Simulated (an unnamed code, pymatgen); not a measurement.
# Indexing a powder pattern

The list is the powder pattern of one crystalline phase, taken with neutrons of λ = 2.41 Å. Its formula is NaLiMnO2. Its calculated density is 3.42 g/cm³.

The pattern is calculated, not measured: kinematic powder neutron diffraction, constant wavelength, bound coherent scattering lengths of natural elements, Lorentz factor 1/(sin² θ cos θ), nuclear scattering alone (pymatgen; isotropic B of 1.43 Å² (Mn), 1.89 Å² (Na), 1.49 Å² (O) and 2.35 Å² (Li)). In this Laue class inequivalent planes fall at the same angle; a line is named by one strong member, which may differ between radiations. Listed are lines of intensity 0.1 or more between 5° and 130°.

```csv
2θ (°),I
23.460,16.2
47.983,6.8
49.487,1.0
55.461,100.0
71.399,43.4
75.165,2.1
92.930,10.9
95.414,15.4
97.688,7.7
108.821,10.2
112.444,13.2
113.672,0.3
118.957,38.2
```

**Task.** Index the lines, give the cell and say what the absences tell of the space group.

A cell with hexagonal axes accounts for every line: 1/d² = 4(h² + hk + k²)/(3a²) + l²/c². Least squares over the listed lines gives 4/(3a²) = 0.120650 and 1/c² = 0.028465 Å⁻².

```
 2θ (°)  1/d² obs  hkl  1/d² calc
 23.460   0.02846  001    0.02846
 47.983   0.11386  002    0.11386
 49.487   0.12065  100    0.12065
 55.461   0.14911  011    0.14911
 71.399   0.23451  102    0.23451
 75.165   0.25618  003    0.25618
 92.930   0.36195  110    0.36195
 95.414   0.37684  103    0.37683
 97.688   0.39041  111    0.39041
108.821   0.45544  004    0.45544
112.444   0.47581  112    0.47581
113.672   0.48260  200    0.48260
118.957   0.51106  201    0.51106
```

Cell: a = 3.3243 Å, c = 5.9271 Å; volume 56.7 Å³.

In the true structure no condition holds for general hkl: the lattice is primitive. The space group sets no further condition on zones or rows. Absences alone leave P3, P-3, P312, P321, P3m1, P31m, P-31m, P-3m1, P6, P-6, P6/m, P622, P6mm, P-6m2, P-62m and P6/mmm; intensities must choose among them.

Z = ρV/(1.6605 M) = 3.42 × 56.7/(1.6605 × 116.87) = 1.00, so Z = 1.

The structure behind the pattern is NaLiMnO2 in P3m1 (no. 156):

| site | atom | x | y | z |
| --- | --- | --- | --- | --- |
| 1a | Mn | 0 | 0 | 0.3798 |
| 1b | Na | 1/3 | 2/3 | 0.9805 |
| 1a | O | 0 | 0 | 0.7141 |
| 1c | O | 2/3 | 1/3 | 0.2489 |
| 1c | Li | 2/3 | 1/3 | 0.6784 |

A made-up structure: cell and coordinates come from a PBEsol relaxation of a made-up starting structure.

Measured cost of the runs behind these results (NaLiMnO2), all on 4 threads of Arm Neoverse V2, shared host:

| program | run | level | atoms | k-mesh | cutoff | wall time |
| --- | --- | --- | --- | --- | --- | --- |
| pymatgen | neutron powder pattern | – | – | – | – | 1.2 s |
| unnamed code | cell relaxation | PBEsol, spin-polarised | 5 | 10×10×5 | 420 eV | 53 s |

[Logs are printed without paths, hosts, clocks, repeated set-up lines and the standing remarks that a program may print on its own settings, such as how far it seeks lower states.]

[A formula made up here can match a known compound.]
